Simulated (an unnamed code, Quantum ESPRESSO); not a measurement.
# Mode couplings of ZrSc in the Bh ordering in a second program, part 3 of 7

Each step names its level of theory.

So far, highest frequency, solved or plainly interpolated (cm⁻¹): step 4 (second program, linear response: cold smearing of 0.2 eV) 218. The relaxed cell has a = 3.183, c = 5.015 Å (conventional setting).

The structure was built from a prototype and need not be the compound's stable phase.

## (5) Second program, ground state

Level of this step: DFT LDA, scalar-relativistic, plane waves, GBRV ultrasoft pseudopotentials (Quantum ESPRESSO).

ph.x needs a tightly converged ground state on the same k mesh; the cell is that of the step before.

The input, pw.in:

```
 &control
    calculation='scf',
    prefix='x',
    outdir='./tmp',
    pseudo_dir='./pseudo',
    tprnfor=.true.,
    tstress=.true.,
 /
 &system
    ibrav=4,
    celldm(1)=6.01472418,
    celldm(3)=1.57573404,
    nat=2,
    ntyp=2,
    ecutwfc=25.0,
    ecutrho=200.0,
    occupations='smearing',
    smearing='mv',
    degauss=0.01469973,
    nbnd=21,
 /
 &electrons
    conv_thr=1.0d-11,
    mixing_beta=0.5,
 /
ATOMIC_SPECIES
 Sc     44.9559  Sc.upf
 Zr     91.2240  Zr.upf
ATOMIC_POSITIONS crystal
 Sc     0.333333333   0.666666667   0.250000000
 Zr     0.666666667   0.333333333   0.750000000
K_POINTS automatic
 8 8 4 0 0 0
```

Launch:

```
> OMP_NUM_THREADS=1 mpirun -n 4 pw.x -nk 4 -in pw.in > pw.x.log
```

The log of the run:

```text
[banner, memory and clock lines left out]
Program PWSCF v.7.5

     G-vector sticks info

     bravais-lattice index     =            4
     lattice parameter (alat)  =       6.0147  a.u.
     unit-cell volume          =     296.9345 (a.u.)^3
     number of atoms/cell      =            2
     number of atomic types    =            2
     number of electrons       =        23.00
     number of Kohn-Sham states=           21
     kinetic-energy cutoff     =      25.0000  Ry
     charge density cutoff     =     200.0000  Ry
     scf convergence threshold =      1.0E-11
     mixing beta               =       0.5000
     number of iterations used =            8  plain     mixing
     Exchange-correlation= SLA  PZ   NOGX NOGC
                           (   1   1   0   0   0   0   0)

     celldm(1)=   6.014724  celldm(2)=   0.000000  celldm(3)=   1.575734
     celldm(4)=   0.000000  celldm(5)=   0.000000  celldm(6)=   0.000000

     crystal axes: (cart. coord. in units of alat)
               a(1) = (   1.000000   0.000000   0.000000 )
               a(2) = (  -0.500000   0.866025   0.000000 )
               a(3) = (   0.000000   0.000000   1.575734 )

     reciprocal axes: (cart. coord. in units 2 pi/alat)
               b(1) = (  1.000000  0.577350 -0.000000 )
               b(2) = (  0.000000  1.154701  0.000000 )
               b(3) = (  0.000000 -0.000000  0.634625 )

     PseudoPot. # 1 for Sc read from file:
     ./pseudo/Sc.upf
     Pseudo is Ultrasoft + core correction, Zval = 11.0
     Using radial grid of  849 points,  6 beta functions with:
                l(1) =   0
                l(2) =   0
                l(3) =   1
                l(4) =   1
                l(5) =   2
                l(6) =   2
     Q(r) pseudized with  6 coefficients,  rinner =    1.200   1.200   1.200
                                                       1.200   1.200

     PseudoPot. # 2 for Zr read from file:
     ./pseudo/Zr.upf
     Pseudo is Ultrasoft + core correction, Zval = 12.0
     Using radial grid of  887 points,  6 beta functions with:
                l(1) =   0
                l(2) =   0
                l(3) =   1
                l(4) =   1
                l(5) =   2
                l(6) =   2
     Q(r) pseudized with  6 coefficients,  rinner =    1.200   1.200   1.200
                                                       1.200   1.200

     atomic species   valence    mass     pseudopotential
     Sc               11.00    44.95590     Sc( 1.00)
     Zr               12.00    91.22400     Zr( 1.00)

     12 Sym. Ops. (no inversion) found ( 6 have fractional translation)

   Cartesian axes

     site n.     atom                  positions (alat units)
         1        Sc     tau(   1) = (  -0.0000000   0.5773503   0.3939335  )
         2        Zr     tau(   2) = (   0.5000000   0.2886751   1.1818005  )

     number of k points=    30  Marzari-Vanderbilt smearing, width (Ry)=  0.0147
                       cart. coord. in units 2pi/alat
        k(    1) = (   0.0000000   0.0000000   0.0000000), wk =   0.0078125
        k(    2) = (   0.0000000   0.0000000   0.1586562), wk =   0.0156250
        k(    3) = (   0.0000000   0.0000000  -0.3173124), wk =   0.0078125
        k(    4) = (   0.0000000   0.1443376   0.0000000), wk =   0.0468750
        k(    5) = (   0.0000000   0.1443376   0.1586562), wk =   0.0937500
        k(    6) = (   0.0000000   0.1443376  -0.3173124), wk =   0.0468750
        k(    7) = (   0.0000000   0.2886751   0.0000000), wk =   0.0468750
        k(    8) = (   0.0000000   0.2886751   0.1586562), wk =   0.0937500
        k(    9) = (   0.0000000   0.2886751  -0.3173124), wk =   0.0468750
        k(   10) = (   0.0000000   0.4330127   0.0000000), wk =   0.0468750
        k(   11) = (   0.0000000   0.4330127   0.1586562), wk =   0.0937500
        k(   12) = (   0.0000000   0.4330127  -0.3173124), wk =   0.0468750
        k(   13) = (   0.0000000  -0.5773503   0.0000000), wk =   0.0234375
        k(   14) = (   0.0000000  -0.5773503   0.1586562), wk =   0.0468750
        k(   15) = (   0.0000000  -0.5773503  -0.3173124), wk =   0.0234375
        k(   16) = (   0.1250000   0.2165064   0.0000000), wk =   0.0468750
[...]
k(   23) = (   0.1250000   0.5051815   0.1586562), wk =   0.1875000
        k(   24) = (   0.1250000   0.5051815  -0.3173124), wk =   0.0937500
        k(   25) = (   0.2500000   0.4330127   0.0000000), wk =   0.0468750
        k(   26) = (   0.2500000   0.4330127   0.1586562), wk =   0.0937500
        k(   27) = (   0.2500000   0.4330127  -0.3173124), wk =   0.0468750
        k(   28) = (   0.2500000   0.5773503   0.0000000), wk =   0.0468750
        k(   29) = (   0.2500000   0.5773503   0.1586562), wk =   0.0937500
        k(   30) = (   0.2500000   0.5773503  -0.3173124), wk =   0.0468750

     Dense  grid:    14245 G-vectors     FFT dimensions: (  27,  27,  48)

     Smooth grid:     5083 G-vectors     FFT dimensions: (  20,  20,  32)

     Check: negative core charge=   -0.000004

     Initial potential from superposition of free atoms

     starting charge      22.9962, renormalised to      23.0000

     negative rho (up, down):  5.912E-02 0.000E+00
     Starting wfcs are   26 randomized atomic wfcs

     Self-consistent Calculation

     iteration #  1     ecut=    25.00 Ry     beta= 0.50
     Davidson diagonalization with overlap
     ethr =  1.00E-02,  avg # of iterations =  2.4

     Threshold (ethr) on eigenvalues was too large:
     Diagonalizing with lowered threshold

     Davidson diagonalization with overlap
     ethr =  1.81E-04,  avg # of iterations =  2.9

     negative rho (up, down):  5.964E-02 0.000E+00

     total energy              =    -193.58771721 Ry
     estimated scf accuracy    <       0.04338736 Ry

     iteration #  2     ecut=    25.00 Ry     beta= 0.50
     Davidson diagonalization with overlap
     ethr =  1.89E-04,  avg # of iterations =  2.4

     negative rho (up, down):  5.982E-02 0.000E+00

     total energy              =    -193.56789323 Ry
     estimated scf accuracy    <       0.27066270 Ry

     iteration #  3     ecut=    25.00 Ry     beta= 0.50
     Davidson diagonalization with overlap
     ethr =  1.89E-04,  avg # of iterations =  1.8

     negative rho (up, down):  6.034E-02 0.000E+00

     total energy              =    -193.60045941 Ry
     estimated scf accuracy    <       0.01307303 Ry

     iteration #  4     ecut=    25.00 Ry     beta= 0.50
     Davidson diagonalization with overlap
     ethr =  5.68E-05,  avg # of iterations =  1.1

[...]
total energy              =    -193.60146115 Ry
     estimated scf accuracy    <       0.00000023 Ry

     iteration #  7     ecut=    25.00 Ry     beta= 0.50
     Davidson diagonalization with overlap
     ethr =  9.79E-10,  avg # of iterations =  3.4

     negative rho (up, down):  6.069E-02 0.000E+00

     total energy              =    -193.60146126 Ry
     estimated scf accuracy    <       0.00000001 Ry

     iteration #  8     ecut=    25.00 Ry     beta= 0.50
     Davidson diagonalization with overlap
     ethr =  4.91E-11,  avg # of iterations =  2.4

     negative rho (up, down):  6.068E-02 0.000E+00

     total energy              =    -193.60146127 Ry
     estimated scf accuracy    <          6.4E-10 Ry

     iteration #  9     ecut=    25.00 Ry     beta= 0.50
     Davidson diagonalization with overlap
     ethr =  2.78E-12,  avg # of iterations =  2.3

     negative rho (up, down):  6.068E-02 0.000E+00

     total energy              =    -193.60146127 Ry
     estimated scf accuracy    <          2.5E-11 Ry

     iteration # 10     ecut=    25.00 Ry     beta= 0.50
     Davidson diagonalization with overlap
     ethr =  1.09E-13,  avg # of iterations =  3.0

     negative rho (up, down):  6.068E-02 0.000E+00

     End of self-consistent calculation

          k = 0.0000 0.0000 0.0000 (   615 PWs)   bands (ev):

   -36.1124 -35.8533 -15.2088 -14.8049 -14.8049 -13.8823 -13.5345 -13.5345
     7.0494   9.9942  13.7453  13.7453  13.7734  14.1453  14.5417  14.5417
    14.9345  14.9345  16.9472  16.9472  21.5357

          k = 0.0000 0.0000 0.1587 (   627 PWs)   bands (ev):

   -36.1007 -35.8656 -15.1351 -14.8035 -14.8035 -13.9704 -13.5362 -13.5362
     7.5439   9.8114  13.0863  13.5822  13.5822  13.8572  14.2366  14.2366
    15.5190  15.5190  16.9868  16.9868  22.8551

          k = 0.0000 0.0000-0.3173 (   640 PWs)   bands (ev):

   -36.0877 -35.8794 -15.0485 -14.8025 -14.8025 -14.0712 -13.5381 -13.5381
     8.5917   8.9891  12.6770  13.4871  13.5281  13.5281  13.9428  13.9428
    16.2815  16.2815  16.7131  16.7131  23.5647

          k = 0.0000 0.1443 0.0000 (   617 PWs)   bands (ev):

   -36.1004 -35.8419 -15.1801 -14.8665 -14.8200 -13.8867 -13.6565 -13.5610
     7.4650  10.3558  13.0935  13.1092  14.1406  14.2306  14.6254  14.6368
    14.6463  14.8321  17.1197  17.9441  21.4815

          k = 0.0000 0.1443 0.1587 (   632 PWs)   bands (ev):

   -36.0903 -35.8526 -15.1194 -14.8686 -14.8182 -13.9608 -13.6527 -13.5633
     7.9367  10.1812  12.5664  13.1429  13.7330  13.8912  14.2460  14.4686
    15.4035  15.4978  17.0536  17.4475  22.9398

          k = 0.0000 0.1443-0.3173 (   626 PWs)   bands (ev):

   -36.0791 -35.8643 -15.0460 -14.8758 -14.8161 -14.0389 -13.6513 -13.5656
     9.0062   9.2662  12.5101  13.0159  13.3066  13.8637  13.9706  14.1484
    16.2647  16.3597  16.6025  16.7904  24.0957

          k = 0.0000 0.2887 0.0000 (   624 PWs)   bands (ev):

   -36.0716 -35.8140 -15.1093 -15.0135 -14.8557 -13.9416 -13.8991 -13.6241
     8.5446  10.9782  11.9987  12.4229  13.8133  14.1093  14.2204  15.1908
    15.3905  15.6832  17.3772  19.6918  21.1905

          k = 0.0000 0.2887 0.1587 (   619 PWs)   bands (ev):

   -36.0651 -35.8208 -15.0916 -15.0122 -14.8527 -13.9662 -13.8961 -13.6278
     8.9076  10.8528  11.7747  12.5588  13.4619  14.0737  14.2143  15.1830
    15.7010  15.7814  17.1469  18.2919  22.5969

          k = 0.0000 0.2887-0.3173 (   618 PWs)   bands (ev):

[...]
16.4395  16.4579  16.6880  16.9485  24.1397

          k = 0.0000 0.4330 0.0000 (   628 PWs)   bands (ev):

[...]
16.6328  17.0897  17.5226  20.5323  21.5775

          k = 0.0000 0.4330 0.1587 (   630 PWs)   bands (ev):

[...]
16.6273  16.6535  17.4472  18.7421  21.4744

          k = 0.0000 0.4330-0.3173 (   626 PWs)   bands (ev):

[...]
16.6347  17.1060  17.2386  17.3452  22.2772

          k = 0.0000-0.5774 0.0000 (   648 PWs)   bands (ev):

[...]
17.5626  17.9610  18.0654  19.1811  21.4058

          k = 0.0000-0.5774 0.1587 (   628 PWs)   bands (ev):

[...]
16.8758  17.5390  18.0721  18.4947  21.2372

          k = 0.0000-0.5774-0.3173 (   628 PWs)   bands (ev):

[...]
16.8506  17.2546  17.7707  18.0693  21.2348

          k = 0.1250 0.2165 0.0000 (   619 PWs)   bands (ev):

[...]
14.9717  15.5541  17.2382  19.2757  21.3135

          k = 0.1250 0.2165 0.1587 (   622 PWs)   bands (ev):

[...]
k = 0.1250 0.2165-0.3173 (   624 PWs)   bands (ev):

[...]
k = 0.1250 0.3608 0.0000 (   632 PWs)   bands (ev):

[...]
k = 0.1250 0.3608 0.1587 (   626 PWs)   bands (ev):

[...]
k = 0.1250 0.3608-0.3173 (   630 PWs)   bands (ev):

[...]
k = 0.1250 0.5052 0.0000 (   631 PWs)   bands (ev):

[...]
k = 0.1250 0.5052 0.1587 (   629 PWs)   bands (ev):

[...]
16.7431  17.1780  18.2126  19.0728  21.3625

          k = 0.1250 0.5052-0.3173 (   622 PWs)   bands (ev):

[...]
16.8836  17.2790  17.5602  18.7186  21.7468

          k = 0.2500 0.4330 0.0000 (   625 PWs)   bands (ev):

[...]
16.8905  17.2057  18.2573  20.3038  20.8563

          k = 0.2500 0.4330 0.1587 (   631 PWs)   bands (ev):

[...]
16.4738  17.2452  18.5761  19.3700  21.4449

          k = 0.2500 0.4330-0.3173 (   626 PWs)   bands (ev):

   -36.0288 -35.7758 -15.1742 -15.0503 -14.9877 -14.1267 -13.8846 -13.8646
    10.6013  11.1231  12.0991  12.4776  12.8233  12.8961  14.7238  14.7834
    17.0018  17.2744  17.8666  19.0356  22.5410

          k = 0.2500 0.5774 0.0000 (   633 PWs)   bands (ev):

   -36.0232 -35.7646 -15.1457 -15.0366 -14.9811 -14.1801 -13.9652 -13.9250
    11.0446  11.1944  11.4419  11.8699  12.8636  13.7190  14.5981  16.6295
    16.9904  17.1538  18.7259  19.2253  19.7490

          k = 0.2500 0.5774 0.1587 (   629 PWs)   bands (ev):

   -36.0229 -35.7648 -15.1604 -15.0409 -15.0160 -14.1558 -13.9591 -13.8947
    10.9096  11.4180  11.7455  11.8514  12.8068  13.4044  14.5991  16.0936
    16.6687  17.1581  18.8780  19.5202  20.8023

          k = 0.2500 0.5774-0.3173 (   622 PWs)   bands (ev):

   -36.0227 -35.7649 -15.1774 -15.0495 -15.0400 -14.1389 -13.9468 -13.8671
    10.9035  11.3586  12.0366  12.2520  12.7648  12.8729  14.9388  14.9965
    16.7388  17.1391  18.8373  20.2798  21.5600

     the Fermi energy is    12.4400 ev

!    total energy              =    -193.60146127 Ry
     estimated scf accuracy    <          3.4E-12 Ry
     smearing contrib. (-TS)   =      -0.00012925 Ry
     internal energy E=F+TS    =    -193.60133201 Ry

     The total energy is F=E-TS. E is the sum of the following terms:
     one-electron contribution =     -51.37827171 Ry
     hartree contribution      =      33.03627222 Ry
     xc contribution           =     -30.90694356 Ry
     ewald contribution        =    -144.35238896 Ry

     convergence has been achieved in  10 iterations

     negative rho (up, down):  6.068E-02 0.000E+00

     Forces acting on atoms (cartesian axes, Ry/au):

     atom    1 type  1   force =     0.00000000    0.00000000    0.00000000
     atom    2 type  2   force =     0.00000000    0.00000000    0.00000000

     Total force =     0.000000     Total SCF correction =     0.000000

     Computing stress (Cartesian axis) and pressure

     negative rho (up, down):  6.068E-02 0.000E+00
          total   stress  (Ry/bohr**3)                   (kbar)     P=       -3.69
  -0.00002625  -0.00000000   0.00000000           -3.86       -0.00        0.00
  -0.00000000  -0.00002625   0.00000000           -0.00       -3.86        0.00
   0.00000000   0.00000000  -0.00002268            0.00        0.00       -3.34

     XML data file, charge density, pseudopotentials, collected wavefunctions
```

Numbers from this step:

```
pressure : -0.3687 GPa
```

With these potentials, mesh and smearing the cell is at -0.37 GPa.

[end of part 3 of 7]

[Logs are printed without paths, hosts, clocks, repeated set-up lines and the standing remarks that a program may print on its own settings, such as how far it seeks lower states.]

[Hosts, paths, dates, database ids (printed as entryN), source tags and the programs' standing remarks are cut or masked in the printed files.]
